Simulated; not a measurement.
# The stack of 2H-MoS2 under 2H-WS2, shifted by a third of the diagonal between two gates, part 3 of 4

How does the stack of 2H-MoS2 under 2H-WS2, shifted by a third of the diagonal take up charge from its gate?

Plane-wave DFT, LDA, built-in PAW (the session's first sound run).

So far. Step 8 (Gated layer, added electrons 11×10¹³ per cm², start …): Against the uncharged case this takes +4.56 V.

## 9. Gated layer, added electrons -2×10¹³ per cm²

input.yaml

```yaml
crystal:
  lattice:
    - [3.1254575362, 0.0, 0.0]
    - [-1.5627287681, 2.7067256248, 0.0]
    - [0.0, 0.0, 48.8324601009]
  atoms:
    - { symbol: S, position: [0.3333333333, 0.6666666667, 0.4064919105] }
    - { symbol: Mo, position: [0.0, 0.0, 0.4382598728] }
    - { symbol: S, position: [0.3333333333, 0.6666666667, 0.4700402228] }
    - { symbol: S, position: [0.6666666667, 0.3333333333, 0.529563426] }
    - { symbol: W, position: [0.3333333333, 0.6666666667, 0.5615582694] }
    - { symbol: S, position: [0.6666666667, 0.3333333333, 0.5935080895] }
  periodic: [true, true, false]
  symmetry: { detect: true }
total_charge: 0.01692
kpoints:
  mp_grid: { grid: [54, 54, 1] }
  band_path:
    path: [[0, 0, 0], [0.5, 0, 0], [0.33333333, 0.33333333, 0], [0, 0, 0]]
    npoints: 16
hamiltonian:
  xc: lda
scf:
  occupations: { method: fermi_dirac, width: 0.02585 }
  convergence: { dr2_threshold: 1.0e-10 }
output:
  forces: true
  eigenvalues: true
  dos: { projected: true, e_range: [-3, 3], de: 0.01 }
  write_potential: true
  write_density: true
  volumetric_format: npy
  elf: true
external_charges:
  - { charge: 0, barrier: 10, axis: 3, height: 32.482, sigma: 0.25 }
  - { charge: -0.00846, axis: 3, height: 33.982, sigma: 0.5 }
  - { charge: 0, barrier: 10, axis: 3, height: 16.35, sigma: 0.25 }
  - { charge: -0.00846, axis: 3, height: 14.85, sigma: 0.5 }
```

Command:

```bash
dft run input.yaml --threads 4 --pin off --max-ram 12288MiB --backend cpu --events-out ev --progress --plain --runs-dir out
```

Numbers of over 12 decimals in the logs are rounded to 6 here.

The program printed:

```text
[...]
Crystal: 6 atoms, lattice volume = 413.111 Å³
Basis set: ecut = 420 eV, 8035 PW (Γ)
Bands: 32, of which v1, the nominal top of the filled ones, is band 26 counted from 1 (25 counted from 0)
Symmetry: 6 space group operations
[...]
k-points: 271 of 2916 (time reversal used)
[...]
--- Band table (eV; the first three rows and the last of 271) ---
  k-point 0: bands = [... 22 lower, -8.2693, -8.1635, -7.0816, -6.2310, -3.8987, -3.8987, -3.6722, -3.6722, ... 2 higher]
  k-point 1: bands = [... 22 lower, -8.2627, -8.0843, -7.0816, -6.2382, -3.9064, -3.8891, -3.6797, -3.6618, ... 2 higher]
  k-point 2: bands = [... 22 lower, -8.2445, -7.9749, -7.0818, -6.2603, -3.9284, -3.8616, -3.7011, -3.6564, ... 2 higher]
  k-point 270: bands = [... 22 lower, -9.1334, -8.9420, -6.8075, -6.7206, -4.9804, -4.7299, -3.7940, -3.4899, ... 2 higher]
[key lines of the parts left out:]
SCF converged after 17 iterations
Free energy (F): -18456.366609 eV
Fermi energy:    -6.278236 eV
```

The job ended after 3 min (4 threads of Arm Neoverse V2, shared host; peak memory 2.5 GiB; 12 min of CPU time).

The density of states has structure finer than the step of the table below, so its rows give means over 0.2 eV, whole bins alone (the curve runs from -3 to 1.99 eV). Peaks (eV: height): -2.98: 4.00, -2.62: 8.08, -2.32: 10.9, -1.89: 5.97, -1.36: 9.91, 1.87: 8.76.

Density of states against energy, zero at the Fermi level; means over each step:

```csv
energy (eV),density of states (states/eV a cell)
-2.8,4.22
-2.6,6.93
-2.4,6.70
-2.2,5.56
-2.0,4.54
-1.8,4.23
-1.6,2.81
-1.4,7.02
-1.2,5.22
-1.0,4.08
-0.8,2.85
-0.6,1.16
-0.4,0.381
-0.2,0.299
0.0,0.233
0.2,0
0.4,0
0.6,0
0.8,0
1.0,0
1.2,0.00219
1.4,2.02
1.6,3.73
1.8,5.87
```

Against the uncharged case this takes -1.38 V.

## 10. Gated layer, added electrons -6×10¹³ per cm²

input.yaml: that of step 9 with these lines changed.

```diff
@@ -14,3 +14,3 @@
   symmetry: { detect: true }
-total_charge: 0.01692
+total_charge: 0.050758
 kpoints:
@@ -35,4 +35,4 @@
   - { charge: 0, barrier: 10, axis: 3, height: 32.482, sigma: 0.25 }
-  - { charge: -0.00846, axis: 3, height: 33.982, sigma: 0.5 }
+  - { charge: -0.025379, axis: 3, height: 33.982, sigma: 0.5 }
   - { charge: 0, barrier: 10, axis: 3, height: 16.35, sigma: 0.25 }
-  - { charge: -0.00846, axis: 3, height: 14.85, sigma: 0.5 }
+  - { charge: -0.025379, axis: 3, height: 14.85, sigma: 0.5 }
```

The program printed:

```text
[...]
Crystal: 6 atoms, lattice volume = 413.111 Å³
Basis set: ecut = 420 eV, 8035 PW (Γ)
Bands: 32, of which v1, the nominal top of the filled ones, is band 26 counted from 1 (25 counted from 0)
Symmetry: 6 space group operations
[...]
k-points: 271 of 2916 (time reversal used)
[...]
--- Band table (eV; the first three rows and the last of 271) ---
  k-point 0: bands = [... 22 lower, -9.7285, -9.5776, -8.5118, -7.6943, -5.3551, -5.3551, -5.1337, -5.1337, ... 2 higher]
  k-point 1: bands = [... 22 lower, -9.7219, -9.5081, -8.5118, -7.7016, -5.3627, -5.3459, -5.1412, -5.1230, ... 2 higher]
  k-point 2: bands = [... 22 lower, -9.7033, -9.4014, -8.5122, -7.7241, -5.3839, -5.3195, -5.1623, -5.1015, ... 2 higher]
  k-point 270: bands = [... 22 lower, -10.5781, -10.3829, -8.2598, -8.1810, -6.4386, -6.1971, -5.2374, -4.9388, ... 2 higher]
[key lines of the parts left out:]
SCF converged after 17 iterations
Free energy (F): -18456.130969 eV
Fermi energy:    -7.854516 eV
```

Wall time 3 min (4 threads); peak memory 2.5 GiB.

Against the uncharged case this takes -2.95 V.

## 11. The series together

This step: plane-wave DFT, LDA, built-in PAW; charging by gates.

The potential behind each gate is read from every run and counted from the uncharged case.

Voltage on the gate against the layer's Fermi level, from the uncharged case, mean of the two gates. Table of gate voltage by added electrons:

```csv
added electrons (10¹³ per cm²),gate voltage (V)
-6.00,-2.95
-2.00,-1.38
0.00,0
1.00,0.965
2.00,1.34
4.00,2.08
7.00,3.15
11.00,4.56
```

Charge step over voltage step between neighbouring densities. The total capacitance by added electrons:

```csv
added electrons (10¹³ per cm²),total capacitance (µF/cm²)
-4.00,4.07
-1.00,2.33
0.50,1.66
1.50,4.24
3.00,4.37
5.50,4.46
9.00,4.54
```

By hand: 10¹³ electrons per cm² are 0.001 e/Å², which by Gauss's law end a field of 0.181 V/Å. At 11×10¹³ electrons per cm², shared by two gates, the field towards a gate is 0.995 V/Å, which over the 5 Å from the outer atoms would drop 4.98 V; the run needs 4.56 V.

## 12. Relaxing the charged layer, added electrons -6×10¹³ per cm²

This step: plane-wave DFT, LDA, built-in PAW.

The charge changes the bonds and the gates pull on the outer atoms, so the atoms are relaxed, with one height held.

input.yaml, the sections that differ from step 10:

```yaml
kpoints:
  mp_grid: { grid: [18, 18, 1] }
scf:
  occupations: { method: fermi_dirac, width: 0.05 }
  convergence: { dr2_threshold: 1.0e-09 }
relax:
  f_tol: 0.003
  max_steps: 50
  constraints: [{ site: 3, fix: z }]
output:
  write_potential: true
  write_density: true
  volumetric_format: npy
# crystal, total_charge, hamiltonian, external_charges: as in step 10
```

The program printed:

```text
[...]
Crystal: 6 atoms, lattice volume = 413.111 Å³
Basis set: ecut = 420 eV, 8035 PW (Γ)
Bands: 32, of which v1, the nominal top of the filled ones, is band 26 counted from 1 (25 counted from 0)
Symmetry: 6 space group operations
[...]
k-points: 37 of 324 (time reversal used)
[...]
SCF iter   1: F=—  HF=-18457.993596 eV  |F-HF|=—  |Δ(HF+E_count)|=         —  Δρ=3.48e-2  dr2=7.00e0  ethr=3.10e-3  ⟨swp⟩=18.1  Hψ=11387  notcnv=0
[...]
SCF iter  15: F=-18456.131840 eV  HF=-18456.131840 eV  |F-HF|=2.80e-10  |Δ(HF+E_count)|=   2.46e-9  Δρ=2.14e-7  dr2=7.09e-10  ethr=1.92e-12  ⟨swp⟩=15.6  Hψ=12473  notcnv=0
SCF 1 converged in 15 iterations: F = -18456.131840 eV  dr2 = 7.09e-10
[...]
relax step   1: F+E_penalty+E_count = -18456.13184008 eV  Δ(F+E_penalty+E_count) = +0.000e0 eV  max|allowed force component| = 1.073e-1 eV/Å  Δτ_max = 0.0000 Å  (15 SCF iters, accepted)
[...]
SCF iter  14: F=-18456.132962 eV  HF=-18456.132962 eV  |F-HF|=1.60e-10  |Δ(HF+E_count)|=  1.82e-11  Δρ=8.21e-8  dr2=6.63e-11  ethr=1.92e-12  ⟨swp⟩=12.8  Hψ=9410  notcnv=0
SCF 2 converged in 14 iterations: F = -18456.132962 eV  dr2 = 6.63e-11
relax step   2: F+E_penalty+E_count = -18456.13296153 eV  Δ(F+E_penalty+E_count) = -1.121e-3 eV  max|allowed force component| = 2.637e-2 eV/Å  Δτ_max = 0.0936 Å  (14 SCF iters, accepted)
SCF iter   1: F=—  HF=-18456.134490 eV  |F-HF|=—  |Δ(HF+E_count)|=         —  Δρ=1.36e-3  dr2=6.36e-3  ethr=1.31e-4  ⟨swp⟩=4.7  Hψ=3358  notcnv=0  defer=52
[...]
SCF iter  12: F=-18456.133154 eV  HF=-18456.133154 eV  |F-HF|=2.22e-10  |Δ(HF+E_count)|=   1.60e-9  Δρ=2.78e-7  dr2=3.44e-10  ethr=1.92e-12  ⟨swp⟩=14.0  Hψ=13888  notcnv=0
SCF 3 converged in 12 iterations: F = -18456.133154 eV  dr2 = 3.44e-10
relax step   3: F+E_penalty+E_count = -18456.13315368 eV  Δ(F+E_penalty+E_count) = -1.921e-4 eV  max|allowed force component| = 1.092e-2 eV/Å  Δτ_max = 0.0282 Å  (12 SCF iters, accepted)
SCF iter   1: F=—  HF=-18456.133302 eV  |F-HF|=—  |Δ(HF+E_count)|=         —  Δρ=8.86e-5  dr2=2.48e-5  ethr=5.62e-7  ⟨swp⟩=3.3  Hψ=2882  notcnv=0  defer=50
[...]
SCF iter  10: F=-18456.133158 eV  HF=-18456.133158 eV  |F-HF|=4.73e-11  |Δ(HF+E_count)|=  2.91e-11  Δρ=9.33e-8  dr2=2.33e-11  ethr=1.92e-12  ⟨swp⟩=14.9  Hψ=11680  notcnv=0
SCF 4 converged in 10 iterations: F = -18456.133158 eV  dr2 = 2.33e-11
relax step   4: F+E_penalty+E_count = -18456.13315779 eV  Δ(F+E_penalty+E_count) = -4.110e-6 eV  max|allowed force component| = 1.450e-3 eV/Å  Δτ_max = 0.0023 Å  (10 SCF iters, accepted)
[...]
the band table was solved once a step of the walk had ended and its energy, with any forces and stress, was formed, with the checks that follow a solve (9265 applications of the Hamiltonian). They found nothing against the state; the energy, forces and stress were not computed again (output.eigenvalues in the input reference)
[...]
SCF converged after 10 iterations
Free energy (F): -18456.133158 eV
[...]
Internal energy: -18456.130984 eV  (E = F + TS)
E sigma→0 (E₀):  -18456.132071 eV
Entropy (-TS):   -0.002174 eV (-0.362 meV/atom)
Fermi energy:    -7.828737 eV
[...]
--- Forces (eV/Å), atoms and charges each counted from 1 ---
  atom   1  S      0.00000000    -0.00000000     0.00100462
  atom   2  Mo     0.00000000    -0.00000000     0.00049971
  atom   3  S      0.00000000    -0.00000000    -0.00145004
  atom   4  S      0.00000000    -0.00000000     0.00014680
  atom   5  W     -0.00000000     0.00000000    -0.00042164
  atom   6  S      0.00000000    -0.00000000    -0.00011235
  external charge   1     0.00000000     0.00000000     0.00289056
  external charge   2     0.00000000     0.00000000    -0.00688881
  external charge   3     0.00000000     0.00000000    -0.00237003
  external charge   4     0.00000000     0.00000000     0.00688876
  max |Σ_I F_I| component, the external charges' with the atoms': 1.88e-4 eV/Å
--- Band table (eV; the first three rows and the last of 37) ---
  k-point 0: bands = [... 22 lower, -9.7559, -9.5721, -8.5341, -7.6480, -5.3782, -5.3782, -5.1578, -5.1578, ... 2 higher]
  k-point 1: bands = [... 22 lower, -9.7051, -9.3133, -8.5365, -7.7237, -5.4352, -5.3039, -5.2203, -5.1848, ... 2 higher]
  k-point 2: bands = [... 22 lower, -9.6448, -9.1247, -8.5703, -7.9659, -5.5511, -5.5341, -5.3375, -5.3293, ... 2 higher]
  k-point 36: bands = [... 22 lower, -10.6054, -10.3910, -8.2776, -8.2079, -6.4616, -6.2271, -5.2501, -4.9649, ... 2 higher]
--- Relaxed structure (4 steps of the walk, 4 accepted, 0 SCFs on fresh bases) ---
  F+E_penalty+E_count = -18456.13315779 eV   max|allowed force component| = 1.450e-3 eV/Å
  cell:  # Å, volume = 413.1107 Å³
    - [3.125458, 0.0, 0.0]
    - [-1.562729, 2.706726, 0.0]
    - [0.0, 0.0, 48.8324601009]
  atoms:
    - { symbol: S, position: [0.333333, 0.666667, 0.407843] }
    - { symbol: Mo, position: [-1.764593994375763e-17, -2.4671622769088904e-17, 0.439649] }
    - { symbol: S, position: [0.333333, 0.666667, 0.471326] }
    - { symbol: S, position: [0.666667, 0.333333, 0.529563426] }
    - { symbol: W, position: [0.333333, 0.666667, 0.561474] }
    - { symbol: S, position: [0.666667, 0.333333, 0.593450] }
```

Run time: 66 s. Hardware: 4 threads; peak memory 0.87 GiB.

Relaxation path:

```csv
step,energy less that of the first step (eV),largest force component (eV/Å)
1,0.0000,0.1073
2,-0.0011,0.0264
3,-0.0013,0.0109
4,-0.0013,0.0014
```

Forces are held to the 6 operations that the run works with; a distortion that breaks them can't arise in this run.

The atoms that moved most (Å):

```csv
atom,dx,dy,dz,length
Mo2,0.000,0.000,0.068,0.068
S1,0.000,0.000,0.066,0.066
S3,0.000,0.000,0.063,0.063
```

The relaxed structure:

```xyz
6
Lattice="3.1255 0.0000 0.0000 -1.5627 2.7067 0.0000 0.0000 0.0000 48.8325" Properties=species:S:1:pos:R:3
S     0.0000    1.8045   19.9160
Mo    0.0000    0.0000   21.4691
S     0.0000    1.8045   23.0160
S     1.5627    0.9022   25.8599
W     0.0000    1.8045   27.4182
S     1.5627    0.9022   28.9796
```

Numbers from this step:

* energy at zero smearing: -18456.1321 eV
* potential beyond the upper barrier and gate, less the barrier, from the Fermi level: 7.738 eV

The relaxation took 4 steps and lowered the energy by 0.0013 eV; the largest force on the free atoms ends at 0.0014 eV/Å.

## 13. Relaxing the charged layer, added electrons -2×10¹³ per cm²

input.yaml: that of step 12 with these lines changed.

```diff
@@ -14,3 +14,3 @@
   symmetry: { detect: true }
-total_charge: 0.050758
+total_charge: 0.01692
 kpoints:
@@ -28,5 +28,5 @@
   - { charge: 0, barrier: 10, axis: 3, height: 32.482, sigma: 0.25 }
-  - { charge: -0.025379, axis: 3, height: 33.982, sigma: 0.5 }
+  - { charge: -0.00846, axis: 3, height: 33.982, sigma: 0.5 }
   - { charge: 0, barrier: 10, axis: 3, height: 16.35, sigma: 0.25 }
-  - { charge: -0.025379, axis: 3, height: 14.85, sigma: 0.5 }
+  - { charge: -0.00846, axis: 3, height: 14.85, sigma: 0.5 }
 output:
```

The program printed:

```text
[...]
Crystal: 6 atoms, lattice volume = 413.111 Å³
Basis set: ecut = 420 eV, 8035 PW (Γ)
Bands: 32, of which v1, the nominal top of the filled ones, is band 26 counted from 1 (25 counted from 0)
Symmetry: 6 space group operations
[...]
k-points: 37 of 324 (time reversal used)
[...]
SCF iter   1: F=—  HF=-18458.220498 eV  |F-HF|=—  |Δ(HF+E_count)|=         —  Δρ=3.47e-2  dr2=6.88e0  ethr=3.10e-3  ⟨swp⟩=17.4  Hψ=11055  notcnv=0
[...]
SCF iter  16: F=-18456.367295 eV  HF=-18456.367295 eV  |F-HF|=7.28e-10  |Δ(HF+E_count)|=  5.35e-10  Δρ=2.11e-7  dr2=5.55e-10  ethr=1.92e-12  ⟨swp⟩=14.8  Hψ=11855  notcnv=0
SCF 1 converged in 16 iterations: F = -18456.367295 eV  dr2 = 5.55e-10
[...]
relax step   1: F+E_penalty+E_count = -18456.36729472 eV  Δ(F+E_penalty+E_count) = +0.000e0 eV  max|allowed force component| = 3.905e-2 eV/Å  Δτ_max = 0.0000 Å  (16 SCF iters, accepted)
[...]
SCF iter  13: F=-18456.367534 eV  HF=-18456.367534 eV  |F-HF|=1.02e-10  |Δ(HF+E_count)|=  8.37e-11  Δρ=1.33e-7  dr2=1.18e-10  ethr=1.92e-12  ⟨swp⟩=11.2  Hψ=10032  notcnv=0
SCF 2 converged in 13 iterations: F = -18456.367534 eV  dr2 = 1.18e-10
relax step   2: F+E_penalty+E_count = -18456.36753361 eV  Δ(F+E_penalty+E_count) = -2.389e-4 eV  max|allowed force component| = 1.239e-2 eV/Å  Δτ_max = 0.0475 Å  (13 SCF iters, accepted)
SCF iter   1: F=—  HF=-18456.368046 eV  |F-HF|=—  |Δ(HF+E_count)|=         —  Δρ=6.99e-4  dr2=1.55e-3  ethr=3.14e-5  ⟨swp⟩=3.2  Hψ=3121  notcnv=0  defer=52
[...]
SCF iter  12: F=-18456.367583 eV  HF=-18456.367583 eV  |F-HF|=6.18e-11  |Δ(HF+E_count)|=  6.18e-11  Δρ=9.73e-8  dr2=6.47e-11  ethr=1.92e-12  ⟨swp⟩=14.1  Hψ=11497  notcnv=0
SCF 3 converged in 12 iterations: F = -18456.367583 eV  dr2 = 6.47e-11
relax step   3: F+E_penalty+E_count = -18456.36758346 eV  Δ(F+E_penalty+E_count) = -4.985e-5 eV  max|allowed force component| = 4.436e-3 eV/Å  Δτ_max = 0.0144 Å  (12 SCF iters, accepted)
SCF iter   1: F=—  HF=-18456.367718 eV  |F-HF|=—  |Δ(HF+E_count)|=         —  Δρ=1.99e-5  dr2=1.17e-6  ethr=2.92e-8  ⟨swp⟩=3.4  Hψ=2952  notcnv=0  defer=51
[...]
SCF iter   7: F=-18456.367584 eV  HF=-18456.367584 eV  |F-HF|=1.10e-9  |Δ(HF+E_count)|=  2.87e-10  Δρ=2.79e-7  dr2=9.73e-10  ethr=1.92e-12  ⟨swp⟩=13.1  Hψ=12847  notcnv=0
SCF 4 converged in 7 iterations: F = -18456.367584 eV  dr2 = 9.73e-10
relax step   4: F+E_penalty+E_count = -18456.36758404 eV  Δ(F+E_penalty+E_count) = -5.826e-7 eV  max|allowed force component| = 7.791e-4 eV/Å  Δτ_max = 0.0006 Å  (7 SCF iters, accepted)
[...]
SCF converged after 7 iterations
Free energy (F): -18456.367584 eV
[...]
Internal energy: -18456.365968 eV  (E = F + TS)
E sigma→0 (E₀):  -18456.366776 eV
Entropy (-TS):   -0.001616 eV (-0.269 meV/atom)
Fermi energy:    -6.236137 eV
[...]
--- Forces (eV/Å), atoms and charges each counted from 1 ---
  atom   1  S      0.00000000    -0.00000000     0.00056387
  atom   2  Mo     0.00000000    -0.00000000     0.00023646
  atom   3  S      0.00000000    -0.00000000    -0.00077909
  atom   4  S      0.00000000    -0.00000000    -0.00031222
  atom   5  W      0.00000000     0.00000000    -0.00014739
  atom   6  S      0.00000000    -0.00000000    -0.00004522
  external charge   1     0.00000000     0.00000000     0.00361074
  external charge   2     0.00000000     0.00000000    -0.00076560
  external charge   3     0.00000000     0.00000000    -0.00329298
  external charge   4     0.00000000     0.00000000     0.00076558
  max |Σ_I F_I| component, the external charges' with the atoms': 1.66e-4 eV/Å
--- Band table (eV; the first three rows and the last of 37) ---
  k-point 0: bands = [... 22 lower, -8.2775, -8.1533, -7.0857, -6.2032, -3.9036, -3.9036, -3.6793, -3.6793, ... 2 higher]
  k-point 1: bands = [... 22 lower, -8.2275, -7.8746, -7.0876, -6.2739, -3.9645, -3.8256, -3.7461, -3.7201, ... 2 higher]
  k-point 2: bands = [... 22 lower, -8.1712, -7.6852, -7.1189, -6.5048, -4.0879, -4.0757, -3.8788, -3.8530, ... 2 higher]
  k-point 36: bands = [... 22 lower, -9.1416, -8.9390, -6.8094, -6.7286, -4.9848, -4.7394, -3.7937, -3.4975, ... 2 higher]
--- Relaxed structure (4 steps of the walk, 4 accepted, 0 SCFs on fresh bases) ---
  F+E_penalty+E_count = -18456.36758404 eV   max|allowed force component| = 7.791e-4 eV/Å
  cell:  # Å, volume = 413.1107 Å³
    - [3.125458, 0.0, 0.0]
    - [-1.562729, 2.706726, 0.0]
    - [0.0, 0.0, 48.8324601009]
  atoms:
    - { symbol: S, position: [0.333333, 0.666667, 0.407173] }
[...]
- { symbol: S, position: [0.333333, 0.666667, 0.470690] }
    - { symbol: S, position: [0.666667, 0.333333, 0.529563426] }
    - { symbol: W, position: [0.333333, 0.666667, 0.561527] }
    - { symbol: S, position: [0.666667, 0.333333, 0.593482] }
```

Run time: 60 s. Hardware: 4 threads; peak memory 0.88 GiB.

Relaxation path:

```csv
step,energy less that of the first step (eV),largest force component (eV/Å)
1,0.0000,0.0391
2,-0.0002,0.0124
3,-0.0003,0.0044
4,-0.0003,0.0008
```

The run keeps the 6 symmetry operations that it works with, so distortions that break them were not tested.

The atoms that moved most (Å):

```csv
atom,dx,dy,dz,length
Mo2,0.000,0.000,0.034,0.034
S1,0.000,0.000,0.033,0.033
S3,0.000,0.000,0.032,0.032
```

Final coordinates:

```xyz
6
Lattice="3.1255 0.0000 0.0000 -1.5627 2.7067 0.0000 0.0000 0.0000 48.8325" Properties=species:S:1:pos:R:3
S     0.0000    1.8045   19.8833
Mo    0.0000    0.0000   21.4350
S     0.0000    1.8045   22.9849
S     1.5627    0.9022   25.8599
W     0.0000    1.8045   27.4207
S     1.5627    0.9022   28.9812
```

This step gave:

* energy at zero smearing: -18456.3668 eV
* potential beyond the upper barrier and gate, less the barrier, from the Fermi level: 6.164 eV

The relaxation took 4 steps and lowered the energy by 2.9e-4 eV; the largest force on the free atoms ends at 7.8e-4 eV/Å.

(Part 3 of 4 ends here.)

[Logs are printed without paths, hosts, clocks, repeated set-up lines and the standing remarks that a program may print on its own settings, such as how far it seeks lower states.]

[Hosts, paths, dates, database ids (printed as entryN), source tags and the programs' standing remarks are cut or masked in the printed files.]

[Maps of the electrostatic potential energy from the program leave out the sawtooth potential of an applied field or a dipole correction, so their vacuum need not be flat; planar profiles and work functions include it.]
